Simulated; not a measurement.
# Simulated STM of Au(531)

Wanted: filled- and empty-state images of Au(531).

Calculated with an electronic-structure code; plane-wave DFT, r2SCAN, built-in PAW, in the first sound run; inputs show where later runs differ.

**1. The structure**

The cell holds 11 atoms: 11 Au. Cell: a = 4.997 Å, b = 4.997 Å, c = 23.896 Å, α = 90.0°, β = 90.0°, γ = 99.6°. Vacuum lies along c.

**2. Relaxation**

The structure is relaxed first, because levels and dipoles at a surface follow the positions of the outer atoms.

Input file input.yaml:

```yaml
crystal:
  lattice:
    - [4.99695908, 0.0, 0.0]
    - [-0.83282651, 4.92706809, 0.0]
    - [0.0, 0.0, 23.8964587186]
  atoms:
    - { symbol: Au, position: [0.77142857, 0.62857143, 0.3557012401] }
    - { symbol: Au, position: [0.02857143, 0.17142857, 0.3845609921] }
    - { symbol: Au, position: [0.28571429, 0.71428571, 0.4134207441] }
    - { symbol: Au, position: [0.54285714, 0.25714286, 0.442280496] }
    - { symbol: Au, position: [0.8, 0.8, 0.471140248] }
    - { symbol: Au, position: [0.05714286, 0.34285714, 0.5] }
    - { symbol: Au, position: [0.31428571, 0.88571429, 0.528859752] }
    - { symbol: Au, position: [0.57142857, 0.42857143, 0.557719504] }
    - { symbol: Au, position: [0.82857143, 0.97142857, 0.5865792559] }
    - { symbol: Au, position: [0.08571429, 0.51428571, 0.6154390079] }
    - { symbol: Au, position: [0.34285714, 0.05714286, 0.6442987599] }
kpoints:
  mp_grid: { grid: [6, 6, 1] }
hamiltonian:
  xc: r2scan
scf:
  occupations: { method: fermi_dirac, width: 0.1 }
  convergence: { dr2_threshold: 1.0e-08 }
efield:
  axis: 3
  dipole_correction: true
  ramp_position: 0.97
  ramp_width: 0.06
relax:
  f_tol: 0.015
  max_steps: 90
  constraints: [{ sites: [0, 1, 2] }]
output:
  write_potential: true
  write_density: true
  volumetric_format: npy
```

On the command line:

```bash
dft run input.yaml --threads 4 --pin off --max-ram 12288MiB --backend cpu --events-out ev --progress --plain --runs-dir out
```

The runs that follow: band densities for the images; another functional: hamiltonian.xc = "lda"; another functional: hamiltonian.xc = "pbe"; varying the input; the same run with other settings. Settings of the main run: cutoff 500 eV, 12×12×1 k-mesh, Fermi-Dirac occupations, smearing width 0.05 eV, surface Au(531), biases (-0.2, -0.7, -1.5, 0.2, 0.7, 1.5) V, heights (3.5) Å, PAW set soft 2.

Before running: what should come out for the empty states, sample bias +1.5 V, setpoint the mean density at 3.5 Å?

An odd count of 209 valence electrons without spin polarisation leaves states at the Fermi level. The bright spots lie over Au in the filled states and over Au in the empty states, with corrugations from 0.50 to 0.68 Å. Between 3 and 5 Å the density falls as exp(−2κz) with κ from 1.13 to 1.29 Å⁻¹, so the current drops by a factor of 9.5 to 13 per ångström.

```
work function                                                         : 4.88 eV
filled states, sample bias -0.2 V, setpoint the mean density at 3.5 Å : corrugation 0.56 Å, highest over Au
filled states, sample bias -1.5 V, setpoint the mean density at 3.5 Å : corrugation 0.52 Å, highest over Au
empty states, sample bias +0.2 V, setpoint the mean density at 3.5 Å  : corrugation 0.64 Å, highest over Au
empty states, sample bias +0.7 V, setpoint the mean density at 3.5 Å  : corrugation 0.63 Å, highest over Au
empty states, sample bias +1.5 V, setpoint the mean density at 3.5 Å  : corrugation 0.68 Å, highest over Au
```

On this stepped face the corrugation is mostly the profile of the step. The Tersoff-Hamann model takes an s-wave tip and leaves out forces between tip and sample. The in-plane cell was held at the value typed in, not relaxed. Spin-orbit coupling is left out, which matters for the bands of elements this heavy.

Measured cost of this study's runs, whether or not they are used above (Au, 11 atoms), all on 4 threads of Arm Neoverse V1, shared host:

| run | level | charge | k-mesh | cutoff | wall time |
| --- | --- | --- | --- | --- | --- |
| relaxation of atoms | r2SCAN | 0 | 6×6×1 | 500 eV | 9.5 min |
| SCF and DOS | r2SCAN | 0 | 12×12×1 | 500 eV | 11 min |
| SCF | LDA | 0 | 12×12×1 | 420 eV | 5.1 min |
| SCF | PBE | 0 | 12×12×1 | 420 eV | 4.5 min |
| SCF (altered settings) | r2SCAN | 0 | 3×3×1 | 500 eV | 55 s |
| SCF (ended with an error) | r2SCAN | -1 | 12×12×1 | – | 0.02 s |

[Logs are printed without paths, hosts, clocks, repeated set-up lines and the standing remarks that a program may print on its own settings, such as how far it seeks lower states.]

[Hosts, paths, dates, database ids (printed as entryN), source tags and the programs' standing remarks are cut or masked in the printed files.]
